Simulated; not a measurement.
Computed results, one entry a study.

### Stack of honeycomb BAs under 1T-NiS2, upper layer turned by 180° in a perpendicular field

The cell holds 5 atoms: 1 As, 1 B, 2 S and 1 Ni. Cell: a = 3.352 Å, b = 3.352 Å, c = 23.617 Å, α = 90.0°, β = 90.0°, γ = 120.0°. Regions: layer 1: honeycomb BAs, 2 atoms (1 As and 1 B); layer 2: 1T-NiS2, 3 atoms (2 S and 1 Ni). Vacuum lies along c.

```yaml
method: plane-wave DFT, PBE-D3(BJ), built-in PAW (and 1 further level or step)
program: unnamed code
settings_of_one_run: cutoff 420 eV, 18×18×1 k-mesh, smearing width 0.02585 eV, 2 layers, stack of honeycomb BAs under 1T-NiS2, upper layer turned by 180°, PAW set soft 2
cost: 4 runs, 5.5 min in all on 2 threads of AMD EPYC (Zen 3), shared host (the runs of this entry)
notes: This run has no spin polarisation, although Ni can carry a moment. The program’s warnings: xc potential rough in thin density. Semilocal functionals give gaps that are too small, and excitons are not included. The main runs have no spin polarisation; a magnetic state could lie lower and would change these results. Spin-orbit coupling is left out.
gap_without_field: 0.580 eV
ionisation_energy_upper_face: 5.81 eV
electron_affinity_upper_face: 5.23 eV
step_between_the_vacuum_levels: 0.801 eV
equivalent_conductor_thickness_atoms_held: 7.76 Å
```

The induced dipole equals that of a perfect conductor 7.76 Å thick, while the outer atoms lie 5.62 Å apart; an out-of-plane ε follows only once a thickness t is chosen, by 1 − 1/ε = 7.76 Å / t. The two faces differ: the vacuum level above lies 0.80 eV higher than the one below.

## Stack of 1T-MgBr2 under 1T-SnSe2, upper layer turned by 180° in a perpendicular field

The cell holds 6 atoms: 2 Br, 1 Mg, 2 Se and 1 Sn. Cell: a = 3.824 Å, b = 3.824 Å, c = 27.426 Å, α = 90.0°, β = 90.0°, γ = 120.0°. Regions: layer 1: 1T-MgBr2, 3 atoms (2 Br and 1 Mg); layer 2: 1T-SnSe2, 3 atoms (2 Se and 1 Sn). Vacuum lies along c.

```xyz
6
Lattice="3.8236 0.0000 0.0000 -1.9118 3.3113 0.0000 0.0000 0.0000 27.4262" Properties=species:S:1:pos:R:3
Br    1.9118    1.1038    9.0000
Mg    0.0000    0.0000   10.5159
Br    0.0000    2.2076   12.0262
Se    1.9118    1.1038   15.2285
Sn    0.0000    2.2076   16.8266
Se    0.0000    0.0000   18.4262
```

```yaml
method: plane-wave DFT, PBE-D3(BJ), built-in PAW (and 1 further level or step)
program: unnamed code
settings_of_one_run: cutoff 420 eV, 12×12×1 k-mesh, smearing width 0.02585 eV, 2 layers, stack of 1T-MgBr2 under 1T-SnSe2, upper layer turned by 180°, PAW set soft 2
cost: 4 runs, 6.5 min in all on 4 threads of AMD EPYC (Zen 3), shared host (the runs of this entry)
notes: The program’s warnings: xc potential rough in thin density. Semilocal functionals give gaps that are too small, and excitons are not included. Spin-orbit coupling is left out, which matters for the bands of elements this heavy.
gap_without_field: 0.770 eV
ionisation_energy_upper_face: 5.98 eV
electron_affinity_upper_face: 5.21 eV
step_between_the_vacuum_levels: 0.114 eV
equivalent_conductor_thickness_atoms_held: 9.68 Å
```

The induced dipole equals that of a perfect conductor 9.68 Å thick, while the outer atoms lie 9.43 Å apart; an out-of-plane ε follows only once a thickness t is chosen, by 1 − 1/ε = 9.68 Å / t. The two faces differ: the vacuum level above lies 0.11 eV higher than the one below.

[Logs are printed without paths, hosts, clocks, repeated set-up lines and the standing remarks that a program may print on its own settings, such as how far it seeks lower states.]

[Hosts, paths, dates, database ids (printed as entryN), source tags and the programs' standing remarks are cut or masked in the printed files.]

[Maps of the electrostatic potential energy from the program leave out the sawtooth potential of an applied field or a dipole correction, so their vacuum need not be flat; planar profiles and work functions include it.]
